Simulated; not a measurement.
## What other settings do to the phonons of PtSe2 (model cell, started as fluorite)

Wanted: the effect of changed and faulty phonon settings on PtSe2 (model cell, started as fluorite).

Main program and level: unnamed code; DFT PBEsol, scalar-relativistic, plane waves, PAW.

The structure was built from a prototype and need not be the compound's stable phase.

## (1) Set-up

Symmetry: Fm-3m, No. 225, cubic system. The conventional cell has a = 6.198 Å, b = 6.198 Å, c = 6.198 Å, α = 90.00°, β = 90.00°, γ = 90.00°. Pt has 8 Se at 2.68 Å nearest. Nearest to Se lie 4 Pt at 2.68 Å. Farther neighbours and most contacts between anions are not listed.

Coordinates:

```cif
data_structure
_symmetry_space_group_name_H-M 'Fm-3m'
_symmetry_Int_Tables_number 225
_cell_length_a 6.1983
_cell_length_b 6.1983
_cell_length_c 6.1983
_cell_angle_alpha 90.000
_cell_angle_beta 90.000
_cell_angle_gamma 90.000
_cell_volume 238.14
loop_
_atom_site_label
_atom_site_type_symbol
_atom_site_symmetry_multiplicity
_atom_site_Wyckoff_symbol
_atom_site_fract_x
_atom_site_fract_y
_atom_site_fract_z
_atom_site_occupancy
Pt1 Pt 4 a 0.00000 0.00000 0.00000 1
Se1 Se 8 c 0.25000 0.75000 0.75000 1
```

## (2) Zone-centre response

The cell comes from relaxations at this level that are not shown. The zone centre comes first: it holds the modes that light can see, as far as symmetry allows. No field response is asked, since the mesh shows no gap.

Contents of input.yaml:

```yaml
crystal:
  lattice:
    - [0.0, 3.0991644051, 3.0991644051]
    - [3.0991644051, 0.0, 3.0991644051]
    - [3.0991644051, 3.0991644051, 0.0]
  atoms:
    - { symbol: Pt, position: [0.0, 0.0, 0.0] }
    - { symbol: Se, position: [0.25, 0.25, 0.25] }
    - { symbol: Se, position: [0.75, 0.75, 0.75] }
kpoints:
  mp_grid: { grid: [12, 12, 12] }
hamiltonian:
  xc: pbesol
scf:
  occupations: { method: methfessel_paxton, width: 0.2 }
output:
  eigenvalues: true
phonons:
  method: dfpt
```

On the command line:

```sh
$ dft run input.yaml --threads 4 --pin off --max-ram 7168MiB --backend cpu --events-out ev --progress --plain --runs-dir out
```

Numbers of over 12 decimals in the logs are rounded to 6 here.

What it wrote:

```text
zone centre: on kpoints.mp_grid the ground state, and the responses unless they are solved on pairs of k-points, stand on 163 of the mesh's 1728 k-points, reduced under 8 symmetry operations, with k and −k counted as one. Each operation leaves every solved displacement unchanged or reverses it
Engine: dft, aarch64-unknown-linux-gnu
Pseudopotentials: kind: paw
Pseudopotential: Pt, paw, valence charge 18, recommended cutoff 420 eV (normal), Pt.paw
Pseudopotential: Se, paw, valence charge 16, recommended cutoff 420 eV (normal), Se.paw
Functional definition: PBEsol
  exchange = pbesol_x
  correlation = pbesol_c
Crystal: 3 atoms, lattice volume = 59.534 Å³
Basis set: ecut = 420 eV, 1211 PW (Γ), exchange–correlation on 60×60×60 points (8 copies of the dense FFT grid, shifted against one another)
Bands: 30, of which v1, the nominal top of the filled ones, is band 25 counted from 1 (24 counted from 0)
Symmetry: 48 space group operations
k-points: 163 of 1728 (irreducible under 8 space group operations, time reversal used)
Non-local potential: Pt, projectors of the file, l = 0: 3, l = 1: 2, l = 2: 2, l = 3: 1
Non-local potential: Se, projectors of the file, l = 0: 2, l = 1: 2, l = 2: 3, l = 3: 1
PAW form: soft (Blöchl's): semilocal exchange-correlation on the pseudo side does not see the compensation charge
PAW frozen core: Pt, regenerated for the run's functional, and the local potential with it (the file was generated under x = pbe(κ = 0.804, μ = 0.219515), c = pbe(β = 0.066725))
PAW frozen core: Se, regenerated for the run's functional, and the local potential with it (the file was generated under x = pbe(κ = 0.804, μ = 0.219515), c = pbe(β = 0.066725))
PAW one-centre angular grid: Pt, 590 points (default); XC on 64 Gauss nodes
PAW one-centre angular grid: Se, 590 points (default); XC on 64 Gauss nodes
Initial density: superposition of atomic densities (neutral atoms: chi_scale 0, normalization atom), corrected by the library's trained network
Initial wavefunctions: pseudopotential atomic-orbital guess
Functional: x = pbesol(κ = 0.804, μ = 0.123457), c = pbesol(β = 0.046)
SCF iter   1: F=—  HF=-23232.072242 eV  |F-HF|=—  |Δ(HF+E_count)|=         —  Δρ=7.35e-3  dr2=3.05e-2  ethr=1.77e-3  ⟨swp⟩=5.0  Hψ=18053  notcnv=0
preconditioner: auto → LDOS  [metal: Δε(μ)=0.008 eV  Ē_g=9.479 eV  σ=0.200 eV  W_gap=0.03  n_scr=14 (ndim 8)  ℏωp=22.6 eV  f_vac=0.066  D(μ)=4.13/eV (n_scr^D=58)  β→1.0]
SCF iter   2: F=—  HF=-23232.066021 eV  |F-HF|=—  |Δ(HF+E_count)|=   6.22e-3  S|Δr|=    0.00e0  Δρ=2.29e-3  dr2=3.97e-3  ethr=6.09e-5  ⟨swp⟩=2.6  Hψ=10347  notcnv=0  defer=6
SCF iter   3: F=—  HF=-23232.064911 eV  |F-HF|=—  |Δ(HF+E_count)|=   1.11e-3  S|Δr|=    0.00e0  Δρ=1.14e-3  dr2=1.16e-3  ethr=7.93e-6  ⟨swp⟩=2.0  Hψ=8826  notcnv=0  defer=6
SCF iter   4: F=—  HF=-23232.064592 eV  |F-HF|=—  |Δ(HF+E_count)|=   3.19e-4  S|Δr|=    0.00e0  Δρ=8.22e-4  dr2=5.09e-4  ethr=2.32e-6  ⟨swp⟩=2.0  Hψ=7046  notcnv=0  defer=6
SCF iter   5: F=—  HF=-23232.064506 eV  |F-HF|=—  |Δ(HF+E_count)|=   8.63e-5  S|Δr|=    0.00e0  Δρ=2.40e-4  dr2=5.10e-5  ethr=1.02e-6  ⟨swp⟩=2.1  Hψ=5808  notcnv=0  defer=6
SCF iter   6: F=—  HF=-23232.064497 eV  |F-HF|=—  |Δ(HF+E_count)|=   8.95e-6  S|Δr|=    0.00e0  Δρ=7.34e-5  dr2=4.85e-6  ethr=1.02e-7  ⟨swp⟩=1.3  Hψ=4966  notcnv=0  defer=6
SCF iter   7: F=—  HF=-23232.064497 eV  |F-HF|=—  |Δ(HF+E_count)|=   7.04e-7  S|Δr|=    0.00e0  Δρ=9.43e-6  dr2=7.36e-8  ethr=9.70e-9  ⟨swp⟩=2.2  Hψ=5796  notcnv=0  defer=6
SCF iter   8: F=—  HF=-23232.064497 eV  |F-HF|=—  |Δ(HF+E_count)|=   1.41e-8  S|Δr|=    0.00e0  Δρ=6.30e-7  dr2=1.65e-10  ethr=1.47e-10  ⟨swp⟩=2.0  Hψ=6293  notcnv=0  defer=6
SCF iter   9: F=-23232.064497 eV  HF=-23232.064497 eV  |F-HF|=3.64e-12  |Δ(HF+E_count)|=  1.20e-10  S|Δr|=    0.00e0  Δρ=6.43e-8  dr2=1.05e-12  ethr=1.00e-12  ⟨swp⟩=4.1  Hψ=25444  notcnv=0
SCF 1 converged in 9 iterations: F = -23232.064497 eV  dr2 = 1.05e-12
  greatest PAW one-centre occupation: 1.000 electrons in one spin orbital (limit 2), on the Se atom at site 2 (counted from 0), in its partial waves of l = 2
DFPT response loops at Γ: preconditioner auto → Kerker (q_TF=auto, 2.650 Å⁻¹) (partly filled bands, converged f_vac=0.059); β = 1.00, the filter's whole step (`scf.mixing.beta` (0.50) is not read by the response loops under this deck's `scf.mixing.preconditioner`; to damp them name `kerker` or `kerker_dos`, under which they read `scf.mixing.beta`, and type it under 1.00, their step now; both keys bind the ground state too); Broyden in place of MSR1
SCF converged after 9 iterations
Stability not checked: this state was not tested for a lower state beside it, because cold or Methfessel-Paxton smearing, or corrected tetrahedra, fill the levels in a way that the test cannot read (fill_not_monotonic; see scf.lower_state_search)
Free energy (F): -23232.064497 eV
Harris-Foulkes:  -23232.064497 eV  (|F-HF|=3.64e-12)
Internal energy: -23232.063633 eV  (E = F + TS)
E sigma→0 (E₀):  -23232.064281 eV
Entropy (-TS):   -0.000864 eV (-0.288 meV/atom)
Fermi energy:    14.190499 eV
--- Per-component energies (eV) ---
  E_band       = -938.015482
  E_kinetic    = 872.401798
  E_local      = -6394.565795  (includes V_loc(G=0)·N_el)
  E_nonlocal   = -978.062024
  E_hartree    = 2959.503881
  E_xc         = -466.262175
  E_vxc        = -497.560766  (∫ρ·V_xc dr)
  E_paw        = -13053.939391  (= ΣΔE_a)
  E_vpaw       = 140.764482  (= ΣTr[D̂ρ^β])
  E_aug_tail   = -0.000952  (compensation charges beyond the density's cutoff)
  E_ewald      = -6173.442858
  E_core_change = 2.303882  (= ΣΔE_core)
  E_smearing   = -0.000864  (= −TS)
  E_closure    = 0.000000  (closes the sum)
  Σ components = -23232.064497   (vs F -23232.064497, Δ=0.00e0)
--- Band table (eV; the first three rows and the last of 163) ---
  k-point 0: bands = [... 21 lower, 12.7761, 12.7761, 12.7761, 14.2499, 14.2499, 14.2499, 15.8637, 17.1904, ... 1 higher]
  k-point 1: bands = [... 21 lower, 12.1689, 12.6738, 12.6738, 14.0485, 14.2093, 14.2093, 16.2172, 17.4229, ... 1 higher]
  k-point 2: bands = [... 21 lower, 11.0403, 12.3445, 12.3445, 13.5245, 14.1812, 14.1812, 16.7210, 18.0306, ... 1 higher]
  k-point 162: bands = [... 21 lower, 10.3243, 11.0172, 12.5744, 12.5744, 14.2687, 16.0032, 16.9062, 18.9598, ... 1 higher]
--- Phonons (Γ-DFPT): 2 representative perturbations + reference, on 163 of 1728 k-points (Σ response iterations 6) ---
  k mesh reduced under 8 symmetry operations, with k and −k counted as one. Each operation leaves every solved displacement unchanged or reverses it
  ASR residual: 1.387e-4 → 0.000e0 eV/Å²; symmetrization residual: 7.853e-6 eV/Å²
  ASR residual per site (eV/Å²): 1.39e-4 1.25e-5 1.25e-5
  Γ frequencies (cm⁻¹): -80.14 -80.14 -80.14 0.00 0.00 0.00 28.47 28.47 28.47
  non-analytic LO–TO correction: not included (Born effective charges unavailable; polar crystals: no LO–TO splitting at Γ)
```

Run time: 26 s. Hardware: 4 threads of Arm Neoverse V1, shared host; peak memory 1.2 GiB.

This step gave:

- volume per atom: 19.84 Å³
- gap on the k-mesh: 0 eV
- sum-rule residual before enforcement: 1.39e-4 eV/Å²
- point group: m-3m
- highest optical mode at the zone centre (no LO-TO term): 28.47 cm⁻¹
- lowest optical zone-centre mode: -80.14 cm⁻¹

Patterns of degenerate modes are one choice out of their space. The modes at Γ (shares of kinetic energy by element, %) (negative means imaginary):

```csv
mode,frequency (cm⁻¹),symmetry,Pt %,Se %
1,-80.1,T1u,45,55
2,-80.1,T1u,45,55
3,-80.1,T1u,45,55
4,0.0,acoustic,55,45
5,0.0,acoustic,55,45
6,0.0,acoustic,55,45
7,28.5,T2g,0,100
8,28.5,T2g,0,100
9,28.5,T2g,0,100
```

Displacements in mode 3 (-80.1 cm⁻¹), the largest set to 1:
```
Pt1  0.00  0.00  0.81
Se2  0.00  0.00 -1.00
Se3  0.00  0.00 -1.00
```

Displacements in mode 8 (28.5 cm⁻¹), the largest set to 1:
```
Pt1  0.00  0.00  0.00
Se2  0.17  0.90 -1.00
Se3 -0.17 -0.90  1.00
```

Before it was imposed, the acoustic sum rule was missed by 1.4e-4 eV/Å². Small misses are needed for a sound result but don't prove that mesh and cutoff are converged. The lowest optical mode is imaginary, 80.1i cm⁻¹, so the energy falls along it.

## (3) The dispersion

Stability and thermal properties need the whole zone. Linear response on a 4×4×4 q mesh gives force constants as far as a supercell of that size would.

Changes to input.yaml since step 2:

```diff
@@ -19 +19,8 @@
   method: dfpt
+  qmesh: [4, 4, 4]
+  temperatures: { t_max: 1000, t_step: 50 }
+  qpath:
+    path:
+      - [[0.0, 0.0, 0.0], [0.5, 0.0, 0.5], [0.625, 0.25, 0.625]]
+      - [[0.375, 0.375, 0.75], [0.0, 0.0, 0.0], [0.5, 0.5, 0.5], [0.5, 0.25, 0.75], [0.5, 0.0, 0.5]]
+    npoints: 10
```

What it wrote:

```text
Warning: phonons: the dynamical matrix that this run interpolates holds no multipole term above the dipole-dipole one, and a site of this crystal is no centre of inversion, so its interpolated transverse optical and acoustic branches and sound speeds can stay off near Gamma, and the density of states and the thermodynamics with them. What a run solves at a wave vector of phonons.qpoints, Gamma apart, where the deck admits one, is free of this, and under fd what a larger phonons.supercell samples
[...]
Crystal: 3 atoms, lattice volume = 59.534 Å³
Basis set: ecut = 420 eV, 1211 PW (Γ), exchange–correlation on 60×60×60 points (8 copies of the dense FFT grid, shifted against one another)
Bands: 30, of which v1, the nominal top of the filled ones, is band 25 counted from 1 (24 counted from 0)
Symmetry: 48 space group operations
k-points: 72 of 1728
[...]
SCF iter   1: F=—  HF=-23232.072215 eV  |F-HF|=—  |Δ(HF+E_count)|=         —  Δρ=7.35e-3  dr2=3.04e-2  ethr=1.77e-3  ⟨swp⟩=5.0  Hψ=7949  notcnv=0
[...]
SCF iter   9: F=-23232.064497 eV  HF=-23232.064497 eV  |F-HF|=1.46e-11  |Δ(HF+E_count)|=  1.24e-10  S|Δr|=    0.00e0  Δρ=6.45e-8  dr2=1.06e-12  ethr=1.00e-12  ⟨swp⟩=4.1  Hψ=11246  notcnv=0
SCF 1 converged in 9 iterations: F = -23232.064497 eV  dr2 = 1.06e-12
[...]
iter 1 solved again at ethr=3.87e-8 eV; its pass at ethr=3.10e-3 eV (dr2=1.93e-5 eV) is discarded
SCF iter   1: F=—  HF=-23232.064498 eV  |F-HF|=—  |Δ(HF+E_count)|=         —  Δρ=3.89e-7  dr2=1.25e-10  ethr=3.87e-8  ⟨swp⟩=3.9  Hψ=13494  notcnv=0
eigensolver tolerance schedule: the retry pair's looser diagonalisation over-reported the residual by 155075.99 of it (diagonalisation noise at an unbounded share of the residual, at the tolerance the schedule requests for it); recorded, not acted on — ethr = c·dr2/N_el stays at c = 1.0e-1
[...]
SCF iter   2: F=—  HF=-23232.064497 eV  |F-HF|=—  |Δ(HF+E_count)|=   8.99e-7  S|Δr|=    0.00e0  Δρ=4.04e-7  dr2=1.04e-10  ethr=1.00e-12  ⟨swp⟩=3.7  Hψ=5932  notcnv=0
[...]
SCF iter   4: F=-23232.064497 eV  HF=-23232.064497 eV  |F-HF|=7.28e-12  |Δ(HF+E_count)|=  7.28e-12  S|Δr|=    0.00e0  Δρ=1.08e-7  dr2=9.84e-12  ethr=1.00e-12  ⟨swp⟩=2.7  Hψ=4824  notcnv=0
SCF 2 converged in 4 iterations: F = -23232.064497 eV  dr2 = 9.84e-12
phonons: the bands overlap, so this run is a metal and interpolates without the dipole-dipole term. If the crystal is really an insulator or semiconductor, its LO-TO splitting is missing
NSCF: frozen V_eff on 72 k-points
WARN: eigensolver did not converge (k=29): 1 band(s) unlocked after 20 sweeps at ethr=1.31e-12 eV (storage-precision floor; scheduled 1.00e-12 eV) (lowest unlocked band 29, counted from 0; max residual 2.02e-6 eV among the unlocked bands, 2.02e-6 eV over every band; other slots of this pass that fall short are told together in one closing line; warning suppressed until the next SCF loop or pass starts)
WARN: eigensolver did not converge in 3 slots of this pass, the one above among them; of largest residual over every band (k=36): 1 band(s) unlocked (lowest unlocked band 29, counted from 0; max residual 1.63e-5 eV among the unlocked bands, 1.63e-5 eV over every band); of lowest unlocked band (k=29): band 29
[...]
DFPT response loops at q = (0, 0, 0) (fractional): preconditioner auto → Kerker (q_TF=auto, 2.650 Å⁻¹) (partly filled bands, converged f_vac=0.059); β = 1.00, the filter's whole step (`scf.mixing.beta` (0.50) is not read by the response loops under this deck's `scf.mixing.preconditioner`; to damp them name `kerker` or `kerker_dos`, under which they read `scf.mixing.beta`, and type it under 1.00, their step now; both keys bind the ground state too); Broyden in place of MSR1
[...]
phonons.qmesh, q = [0.0000, 0.2500, -0.5000]: its response loops start from zero, take more passes and end by a threshold: the memory limit or budget leaves too little room for the subspace of the ground state's own states beside the solves, or none could be made (phonons.method)
[...]
SCF converged after 9 iterations
[...]
Free energy (F): -23232.064497 eV
[...]
Internal energy: -23232.063633 eV  (E = F + TS)
E sigma→0 (E₀):  -23232.064281 eV
Entropy (-TS):   -0.000864 eV (-0.288 meV/atom)
Fermi energy:    14.190499 eV
[...]
--- Band table (eV; the first three rows and the last of 72) ---
  k-point 0: bands = [... 21 lower, 12.7761, 12.7761, 12.7761, 14.2499, 14.2499, 14.2499, 15.8637, 17.1904, ... 1 higher]
  k-point 1: bands = [... 21 lower, 12.1689, 12.6738, 12.6738, 14.0485, 14.2093, 14.2093, 16.2172, 17.4229, ... 1 higher]
  k-point 2: bands = [... 21 lower, 11.0403, 12.3445, 12.3445, 13.5245, 14.1812, 14.1812, 16.7210, 18.0306, ... 1 higher]
  k-point 71: bands = [... 21 lower, 10.3243, 11.0172, 12.5744, 12.5744, 14.2687, 16.0032, 16.9062, 18.9598, ... 1 higher]
--- Phonons (Γ-DFPT): 2 representative perturbations + reference (Σ response iterations 6) ---
  ASR residual: 1.391e-4 → 0.000e0 eV/Å²; symmetrization residual: 8.607e-6 eV/Å²
  ASR residual per site (eV/Å²): 1.39e-4 1.31e-5 1.31e-5
  Γ frequencies (cm⁻¹): -80.14 -80.14 -80.14 0.00 0.00 0.00 28.47 28.47 28.47
--- Phonons (arbitrary-q DFPT): 8 irreducible q on the 4×4×4 mesh ---
  q = [0.0000, 0.0000, 0.0000] (star 1, of the zone-centre solve; hermiticity 8.35e-6, symmetrization 9.08e-12): -80.14 -80.14 -80.14 -0.00 -0.00 -0.00 28.47 28.47 28.47
  q = [0.0000, 0.0000, 0.2500] (star 8, 2 solved perturbations on 936 of 1728 k-point pairs; hermiticity 4.68e-6, symmetrization 7.15e-12): -82.52 -82.52 -39.74 -36.58 -36.58 56.03 56.03 86.48 122.00
[...]
q = [0.0000, 0.2500, 0.2500] (star 6, 4 solved perturbations in 1608 linear systems a pass and spin channel, the states on 510 of 1728 k-point pairs; hermiticity 3.96e-6, symmetrization 4.22e-12): -85.58 -85.58 -36.34 -36.34 -24.17 81.66 102.97 102.97 113.05
[...]
sum rule: each row above includes the acoustic sum rule's correction from the zone centre's row sums; it moved no ω² by more than (0.44 cm⁻¹)²
  mesh force constants: q→R imaginary residual 1.69e-17; ASR residual 1.391e-4 → 0.000e0 eV/Å²; symmetrization residual 1.554e-15 eV/Å²
  interpolated dispersion: 62 rows × 9 modes
  density of states and harmonic sums: on the 20×20×20 q-mesh, interpolated from the force constants of a 4×4×4 supercell (no non-analytic term)
  largest difference from the sums on the solved wave vectors: F 5.41e-3 eV, S 1.24e-5 and C_V 4.24e-6 eV/K
  zero-point energy: 0.028493 eV/cell   skipped modes (ω ≤ 0): 910, of them read as no rigid motion or as one in doubt: 907 (3.462e0 modes/cell left out, lowest -90.92 cm⁻¹)   left out of the sums: 3.85e-1 of the cell's modes: C_V's classical limit lies that fraction below 3 k_B per atom; for a crystal, a wire or a layer, F and S can be off by more, and a phonons.interpolated_qmesh denser along its periods is the remedy for the sampling
```

Elapsed: 26 min, on 4 threads; peak memory 5 GiB.

This step gave:

```
lowest frequency on the path                            : -90.82 cm⁻¹
highest frequency on the path or at a solved wavevector : 171.4 cm⁻¹
lowest mode on the q mesh (acoustic modes at Γ apart)   : -90.04 cm⁻¹
```

Frequencies (cm⁻¹) solved at each irreducible wavevector; negative means imaginary. Frequencies by wavevector, by row:

| q in reciprocal lattice units | star | mode 1 | mode 2 | mode 3 | mode 4 | mode 5 | mode 6 | mode 7 | mode 8 | mode 9 |
| --- | --- | --- | --- | --- | --- | --- | --- | --- | --- | --- |
| 0 0 0 | 1 | -80.1 | -80.1 | -80.1 | 0 | 0 | 0 | 28.5 | 28.5 | 28.5 |
| 0 0 0.25 | 8 | -82.5 | -82.5 | -39.7 | -36.6 | -36.6 | 56 | 56 | 86.5 | 122 |
| 0 0 -0.5 | 4 | -82.6 | -82.6 | -3 | -3 | 44.9 | 62 | 62 | 133.3 | 144 |
| 0 0.25 0.25 | 6 | -85.6 | -85.6 | -36.3 | -36.3 | -24.2 | 81.7 | 103 | 103 | 113 |
| 0 0.25 -0.5 | 24 | -79.5 | -79 | -33.2 | 18.4 | 52.4 | 72 | 102.1 | 108.8 | 160.8 |
| 0 0.25 -0.25 | 12 | -90 | -66.9 | -43.9 | 26.4 | 42.2 | 64.8 | 83.1 | 108 | 153.6 |
| 0 -0.5 -0.5 | 3 | -81.4 | -81.4 | 17.4 | 17.4 | 23.8 | 84.5 | 121.6 | 121.6 | 171.4 |
| 0.25 -0.5 -0.25 | 6 | -86.2 | -1.8 | -1.8 | 1.2 | 59.4 | 59.9 | 59.9 | 114.2 | 169.7 |

Symmetry leaves 8 wavevectors to solve. The lowest mode among them, the acoustic zeros apart, lies at q = (0, 0.25, -0.25) and is imaginary, 90.0i cm⁻¹, so the energy falls along it.

## (4) Test: the unrelaxed cell

The change under test: the unrelaxed cell. Away from rest the second derivatives are not those of a minimum. Against the base run the input also has a 2×2×2 q mesh and a cap on SCF iterations.

Changes to input.yaml since step 3:

```diff
@@ -2,5 +2,5 @@
   lattice:
-    - [0.0, 3.0991644051, 3.0991644051]
-    - [3.0991644051, 0.0, 3.0991644051]
-    - [3.0991644051, 3.0991644051, 0.0]
+    - [0.0, 3.09823, 3.09823]
+    - [3.09823, 0.0, 3.09823]
+    - [3.09823, 3.09823, 0.0]
   atoms:
@@ -15,2 +15,3 @@
   occupations: { method: methfessel_paxton, width: 0.2 }
+  max_iter: 80
 output:
@@ -19,3 +20,3 @@
   method: dfpt
-  qmesh: [4, 4, 4]
+  qmesh: [2, 2, 2]
   temperatures: { t_max: 1000, t_step: 50 }
```

What it wrote:

```text
[...]
Crystal: 3 atoms, lattice volume = 59.480 Å³
Basis set: ecut = 420 eV, 1211 PW (Γ), exchange–correlation on 60×60×60 points (8 copies of the dense FFT grid, shifted against one another)
Bands: 30, of which v1, the nominal top of the filled ones, is band 25 counted from 1 (24 counted from 0)
Symmetry: 48 space group operations
k-points: 72 of 1728
[...]
SCF iter   1: F=—  HF=-23232.072181 eV  |F-HF|=—  |Δ(HF+E_count)|=         —  Δρ=7.35e-3  dr2=3.04e-2  ethr=1.77e-3  ⟨swp⟩=5.0  Hψ=7972  notcnv=0
[...]
SCF iter   9: F=-23232.064475 eV  HF=-23232.064475 eV  |F-HF|=0.00e0  |Δ(HF+E_count)|=  1.24e-10  S|Δr|=    0.00e0  Δρ=6.42e-8  dr2=1.03e-12  ethr=1.00e-12  ⟨swp⟩=4.1  Hψ=11294  notcnv=0
SCF 1 converged in 9 iterations: F = -23232.064475 eV  dr2 = 1.03e-12
[...]
SCF iter   4: F=-23232.064475 eV  HF=-23232.064475 eV  |F-HF|=0.00e0  |Δ(HF+E_count)|=  7.28e-12  S|Δr|=    0.00e0  Δρ=1.07e-7  dr2=9.75e-12  ethr=1.00e-12  ⟨swp⟩=2.7  Hψ=4835  notcnv=0
SCF 2 converged in 4 iterations: F = -23232.064475 eV  dr2 = 9.75e-12
[...]
SCF converged after 9 iterations
[...]
Free energy (F): -23232.064475 eV
[...]
Internal energy: -23232.063634 eV  (E = F + TS)
E sigma→0 (E₀):  -23232.064265 eV
Entropy (-TS):   -0.000841 eV (-0.280 meV/atom)
Fermi energy:    14.210099 eV
[...]
--- Band table (eV; the first three rows and the last of 72) ---
  k-point 0: bands = [... 21 lower, 12.7940, 12.7940, 12.7940, 14.2697, 14.2697, 14.2697, 15.8888, 17.2062, ... 1 higher]
  k-point 1: bands = [... 21 lower, 12.1866, 12.6916, 12.6916, 14.0677, 14.2289, 14.2289, 16.2411, 17.4391, ... 1 higher]
  k-point 2: bands = [... 21 lower, 11.0571, 12.3619, 12.3619, 13.5429, 14.2007, 14.2007, 16.7428, 18.0476, ... 1 higher]
  k-point 71: bands = [... 21 lower, 10.3384, 11.0324, 12.5930, 12.5930, 14.2886, 16.0257, 16.9264, 18.9765, ... 1 higher]
[...]
ASR residual: 1.363e-4 → 0.000e0 eV/Å²; symmetrization residual: 7.797e-6 eV/Å²
  ASR residual per site (eV/Å²): 1.36e-4 1.19e-5 1.19e-5
  Γ frequencies (cm⁻¹): -79.91 -79.91 -79.91 0.00 0.00 0.00 29.20 29.20 29.20
--- Phonons (arbitrary-q DFPT): 3 irreducible q on the 2×2×2 mesh ---
[...]
interpolated dispersion: 62 rows × 9 modes
[...]
```

Elapsed: 2.1 min, on 4 threads; peak memory 2.3 GiB.

The run finished. A setting was moved off its sound value on purpose, so it serves as a test and not as the result.

The fault put into the input: phonons at the unrelaxed input cell.

(Part 1 of 2 ends here.)

[Logs are printed without paths, hosts, clocks, repeated set-up lines and the standing remarks that a program may print on its own settings, such as how far it seeks lower states.]

[Hosts, paths, dates, database ids (printed as entryN), source tags and the programs' standing remarks are cut or masked in the printed files.]
